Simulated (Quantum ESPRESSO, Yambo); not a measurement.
# Quasiparticle gap of GeSe (puckered monolayer (GeS type)) in Yambo, part 2 of 3

Wanted: ground state, empty states, screening and self-energy for GeSe (puckered monolayer (GeS type)).

Quantum ESPRESSO 7.5 and Yambo 5.3.0; PBE and many-body steps on it, plane waves. Known limits of the many-body steps: not at the basis limit; no spin-orbit coupling.

So far. Step 2 (Ground state): The gap is direct, at (0.375, 0.000, 0.000). Step 3 (Bands along the symmetry lines): The gap is 1.208 eV, as in the run before at this level.

### 4. Empty states on the mesh, 6×6×1 mesh, 113 bands

Level of this step: DFT, PBE, plane waves, norm-conserving pseudopotentials (Quantum ESPRESSO).

The sums over transitions need many empty states on a uniform mesh; this step solves for them.

The input, pw.in:

```
&control
  calculation = 'nscf'
  prefix = 'x'
  outdir = 'o'
  pseudo_dir = 'pseudo'
/
&system
  ibrav = 0
  nat = 4
  ntyp = 2
  ecutwfc = 116.0
  nbnd = 113
  force_symmorphic = .true.
/
&electrons
  conv_thr = 1e-9
  electron_maxstep = 80
  diago_full_acc = .true.
  diago_thr_init = 5e-6
/
ATOMIC_SPECIES
  Ge 72.63 Ge.upf
  Se 78.971 Se.upf
CELL_PARAMETERS angstrom
  4.2642688450 0.0000000000 0.0000000000
  0.0000000000 3.9777606120 0.0000000000
  0.0000000000 0.0000000000 14.0000000000
ATOMIC_POSITIONS crystal
  Ge 0.0923255785 0.0000000000 0.5864094126
  Se 0.5076744214 0.5000000000 0.5932777067
  Ge 0.5923255785 0.5000000000 0.4135901136
  Se 0.0076744214 0.0000000000 0.4067218195
K_POINTS automatic
  6 6 1 0 0 0
```

The run is started by

```
$ OMP_NUM_THREADS=1 mpirun -n 8 pw.x -nk 4 -in pw.in > pw.out
```

What it wrote:

```text
[banner, memory and clock lines left out]
Program PWSCF v.7.5 starts

     Atomic positions and unit cell read from directory:
     o/x.save/

     Message from routine setup:
     using ibrav=0 with symmetry is DISCOURAGED, use correct ibrav instead

     bravais-lattice index     =            0
     lattice parameter (alat)  =       8.0583  a.u.
     unit-cell volume          =    1602.5362 (a.u.)^3
     number of atoms/cell      =            4
     number of atomic types    =            2
     number of electrons       =        92.00
     number of Kohn-Sham states=          113
     kinetic-energy cutoff     =     116.0000  Ry
     charge density cutoff     =     464.0000  Ry
     Exchange-correlation= PBE
                           (   1   4   3   4   0   0   0)

     celldm(1)=   8.058300  celldm(2)=   0.000000  celldm(3)=   0.000000
     celldm(4)=   0.000000  celldm(5)=   0.000000  celldm(6)=   0.000000

     crystal axes: (cart. coord. in units of alat)
               a(1) = (   1.000000   0.000000   0.000000 )
               a(2) = (   0.000000   0.932812   0.000000 )
               a(3) = (   0.000000   0.000000   3.283095 )

     reciprocal axes: (cart. coord. in units 2 pi/alat)
               b(1) = (  1.000000  0.000000  0.000000 )
               b(2) = (  0.000000  1.072028  0.000000 )
               b(3) = (  0.000000  0.000000  0.304591 )
     Pseudo is Norm-conserving + core correction, Zval = 22.0
     Generated using ONCVPSP code by D. R. Hamann
     Using radial grid of 1560 points,  6 beta functions with:
     Pseudo is Norm-conserving + core correction, Zval = 24.0
     Generated using ONCVPSP code by D. R. Hamann
     Using radial grid of 1214 points,  6 beta functions with:
     Ge               22.00    72.63000     Ge( 1.00)
     Se               24.00    78.97100     Se( 1.00)

      2 Sym. Ops. (no inversion) found

   Cartesian axes

     site n.     atom                  positions (alat units)
         1        Ge     tau(   1) = (   0.0923256   0.0000000   1.9252378  )
         2        Se     tau(   2) = (   0.5076744   0.4664059   1.9477871  )
         3        Ge     tau(   3) = (   0.5923256   0.4664059   1.3578557  )
         4        Se     tau(   4) = (   0.0076744   0.0000000   1.3353064  )

     number of k points=    16
                       cart. coord. in units 2pi/alat
        k(    1) = (   0.0000000   0.0000000   0.0000000), wk =   0.0555556
        k(    2) = (   0.0000000   0.1786713   0.0000000), wk =   0.1111111
        k(    3) = (   0.0000000   0.3573425   0.0000000), wk =   0.1111111
[...]
[... 4 further rows ...]
        k(   15) = (  -0.5000000   0.3573425   0.0000000), wk =   0.1111111
        k(   16) = (  -0.5000000  -0.5360138   0.0000000), wk =   0.0555556

     Dense  grid:   270529 G-vectors     FFT dimensions: (  60,  54, 192)

     The potential is recalculated from file :
     o/x.save/charge-density

     Starting wfcs are   52 randomized atomic wfcs +   61 random wfcs

     Band Structure Calculation

     End of band structure calculation

          k = 0.0000 0.0000 0.0000 ( 33753 PWs)   bands (ev):

  -206.7356-206.7355-162.5736-162.5736-146.2237-146.2237-146.2217-146.2216
  -146.1900-146.1899-109.7190-109.7190-109.7181-109.7180-109.6843-109.6843
   -46.3992 -46.3991 -46.3990 -46.3988 -46.3710 -46.3709 -46.3672 -46.3671
   -46.3586 -46.3583 -23.4418 -23.4392 -23.4367 -23.4362 -23.4201 -23.4108
   -23.4074 -23.4031 -23.4011 -23.3954 -12.9026 -11.5653  -6.1607  -4.8070
[...]
[... 3 further rows ...]
[...]
25.3175

          k = 0.0000 0.1787 0.0000 ( 33828 PWs)   bands (ev):

  -206.7356-206.7355-162.5736-162.5736-146.2238-146.2237-146.2217-146.2216
  -146.1900-146.1899-109.7190-109.7190-109.7181-109.7180-109.6843-109.6843
[...]
[... 3 further rows ...]
[...]
26.0891

          k = 0.0000 0.3573 0.0000 ( 33844 PWs)   bands (ev):

  -206.7356-206.7355-162.5736-162.5736-146.2237-146.2237-146.2217-146.2216
  -146.1900-146.1899-109.7190-109.7190-109.7181-109.7180-109.6843-109.6843
[...]
15.0817  15.5118  15.6631  15.8447  16.2968  16.4724  16.5674  16.9306
     [... 3 further rows ...]
    23.9998  24.0046  24.1808  24.3952  24.8177  24.8878  24.9268  25.1523
    25.6089

          k = 0.0000-0.5360 0.0000 ( 33802 PWs)   bands (ev):

     [... further k-points ...]

     highest occupied, lowest unoccupied level (ev):     0.9846    2.5719

     XML data file, pseudopotentials, collected wavefunctions
```

It took 73 s on 8 MPI ranks of Arm Neoverse V1, shared host; peak memory 2 GiB.

This step gave:

```
gap                                                           : 1.587 eV
k of the valence top                                          : 0.3333, 0, 0
k of the conduction bottom                                    : 0, 0.3333, 0
least direct gap                                              : 1.591 eV
k points computed                                             : 16
lowest point of the top converged band, above the valence top : 24.33 eV
```

On this mesh the gap is 1.587 eV. The earlier step found 1.208 eV, so this mesh misses an edge.

### 5. Conversion and set-up

This step: Yambo 5.3.0; conversion and set-up on PBE, plane waves, norm-conserving pseudopotentials.

The states are converted to the many-body program's format and the q mesh is built.

The run is started by

```
$ (cd o/x.save; p2y > p2y.log; mv SAVE ../..); yambo > setup.log
```

What it wrote:

```text
 Yambo, version 5.3.0

 [02] CORE Variables Setup
 =========================

  [02.01] Unit cells
  ==================

  Cell kind             :  Unknown
  Atoms in the cell     :  Ge  Se
  number of Ge atoms    :  2
  number of Se atoms    :  2

  List of atomic masses
  Mass of Ge    :  72.63000
  Mass of Se    :  78.97100

  List of atomic coordinates    : [cc]
  Ge1       :   0.74399   0.00000  15.51414  order 1
  Ge2       :   4.77314   3.75844  10.94201  order 3
  Se1       :   4.09099   3.75844  15.69585  order 2
  Se2       :   0.06184   0.00000  10.76030  order 4

  Alat factors          :   8.05830   7.51688  26.45617 [a.u.]
  Direct lattice volume :   1602.54    [a.u.]
  Direct lattice vectors:  A[ 1 ]  A[ 2 ]  A[ 3 ]
   A[ 1 ]:  1.000000  0.000000  0.000000  [iru]
   8.058300  0.000000  0.000000  [cc]
   A[ 2 ]:  0.000000  1.000000  0.000000  [iru]
   0.000000  7.516878  0.000000  [cc]
   A[ 3 ]:  0.000000  0.000000  1.000000  [iru]
    0.00000   0.00000  26.45617  [cc]

  Recip. lattice volume :  0.154786 [a.u.]
  Recip. lattice vectors:  B[ 1 ]  B[ 2 ]  B[ 3 ]
   B[ 1 ]:  1.000000  0.000000  0.000000  [iku]
   0.779716  0.000000  0.000000  [cc]
   B[ 2 ]:  0.000000  1.000000  0.000000  [iku]
   0.000000  0.835877  0.000000  [cc]
   B[ 3 ]:  0.000000  0.000000  1.000000  [iku]
   0.000000  0.000000  0.237494  [cc]

  [02.02] Symmetries
  ==================

  Inversion symmetry    : yes
  Spatial inversion     : no
  Inversion index       :  3
  K-space Time-reversal : yes
  Magnetic symmetries   : no
  Time-reversal derived K-space symmetries:   3   4
  Group table correct   : yes
  Symmetries units      :  [cc]

   [S 1]:  1.000000  0.000000  0.000000  0.000000  1.000000  0.000000  0.000000  0.000000  1.000000
   [S 2]:  1.000000  0.000000  0.000000  0.000000 -1.000000  0.000000  0.000000  0.000000  1.000000
   [S*3]: -1.000000 -0.000000 -0.000000 -0.000000 -1.000000 -0.000000 -0.000000 -0.000000 -1.000000
   [S*4]: -1.000000 -0.000000 -0.000000 -0.000000  1.000000 -0.000000 -0.000000 -0.000000 -1.000000

  [02.03] Reciprocal space
  ========================

  nG shells         :   35170
  nG charge         :  270529
  nG WFs            :   39213
  nC WFs            :   33864
  G-vecs. in first 80 shells:  [ Number ]
    1   3   5   7   9  13  15  19  23
    25   29   33   37   41   49   51   55   63
    67   75   79   81   85   93   95   99  103
[...]
349   353   355   359   367   375   383   387
  ...
  Shell energy in first 80 shells:  [ mHa ]
[...]
2108.89      2152.59      2154.26      2231.18      2270.30      2284.34      2406.40      2412.64      2458.24
    2580.52      2588.32      2597.80      2613.29      2633.69      2641.50      2716.62      2726.10      2735.81
    2764.01      2779.27      2820.17      2848.61      2867.11      2937.66      2947.14      2989.62
  ...

[...]
K [15]         [rlu]: -0.500000  0.333333  0.000000
         WF components:   33830
  K [16]         [rlu]: -0.500000 -0.500000  0.000000
         WF components:   33796

  [02.05] Energies & Occupations
  ==============================

  [X] === General ===
  [X] Electronic Temperature                        :  0.000000  0.000000 [eV K]
  [X] Bosonic    Temperature                        :  0.000000  0.000000 [eV K]
  [X] Finite Temperature mode                       : no
  [X] El. density                                   :  0.38742E+24 [cm-3]
  [X] Fermi Level                                   :  0.984568 [eV]

  [X] === Gaps and Widths ===
  [X] Conduction Band Min                           :  1.587301 [eV]
  [X] Valence Band Max                              :  0.000000 [eV]
  [X] Filled Bands                                  :   46
  [X] Empty Bands                                   :   47  113
  [X] Direct Gap                                    :  1.590704 [eV]
  [X] Direct Gap localized at k                     :   9
  [X] Indirect Gap                                  :  1.587301 [eV]
  [X] Indirect Gap between kpts                     :   9   3
  [X] Last valence band width                       :  1.655787 [eV]
  [X] 1st conduction band width                     :  1.753922 [eV]

  E @ K [ 1]:  [eV]
  -207.7201 -207.7201 -163.5582 -163.5582 -147.2083 -147.2082 -147.2062 -147.2062
[...]
occ @ K [ 1]
[...]
E @ K [ 2]:  [eV]
[...]
occ @ K [ 2]
[...]
E @ K [ 3]:  [eV]
[...]
occ @ K [ 3]
[...]
E @ K [ 8]:  [eV]
[...]
occ @ K [ 8]
[...]
E @ K [ 9]:  [eV]
[...]
occ @ K [ 9]
[...]
E @ K [10]:  [eV]
[...]
occ @ K [10]
[...]
E @ K [11]:  [eV]
[...]
occ @ K [11]
[...]
E @ K [12]:  [eV]
[...]
occ @ K [12]
[...]
E @ K [13]:  [eV]
[...]
occ @ K [13]
[...]
E @ K [14]:  [eV]
[...]
occ @ K [14]
[...]
E @ K [15]:  [eV]
[...]
occ @ K [15]
[...]
E @ K [16]:  [eV]
[...]
occ @ K [16]
[...]
0.000000  0.000000  0.000000  0.000000  0.000000  0.000000  0.000000  0.000000
   0.000000  0.000000  0.000000  0.000000  0.000000  0.000000  0.000000  0.000000

 [03] Transferred momenta grid and indexing
 ==========================================

 IBZ Q-points                                      :  16
 BZ  Q-points                                      :   36

 K/Q-points units:
 rlu = crystal or reduced units; cc = cartesian coordinates; iku = interal k-units

 Q [ 1]         [rlu]:  0.000000  0.000000  0.000000
 Q [ 2]         [rlu]:  0.000000  0.166667  0.000000
 Q [ 3]         [rlu]:  0.000000  0.333333  0.000000
[...]
Q [ 8]         [rlu]:  0.166667 -0.500000  0.000000
 Q [ 9]         [rlu]:  0.333333  0.000000  0.000000
 Q [10]         [rlu]:  0.333333  0.166667  0.000000
     [... 4 further rows ...]
 Q [15]         [rlu]: -0.500000  0.333333  0.000000
 Q [16]         [rlu]: -0.500000 -0.500000  0.000000

  [03.01] X indexes
  =================

   [03.01.01] Sigma indexes
   ========================

 [06] Game Over & Game summary
```

[end of part 2 of 3]

[Paths, hosts, dates, memory and timing lines, banners, echoed tables and standing remarks are left out of the program output.]

[Logs are printed without paths, hosts, clocks, repeated set-up lines and the standing remarks that a program may print on its own settings, such as how far it seeks lower states.]

[Runs of the session that timed out or met a known fault of the program may be left out.]

[Hosts, paths, dates, database ids (printed as entryN), source tags and the programs' standing remarks are cut or masked in the printed files.]
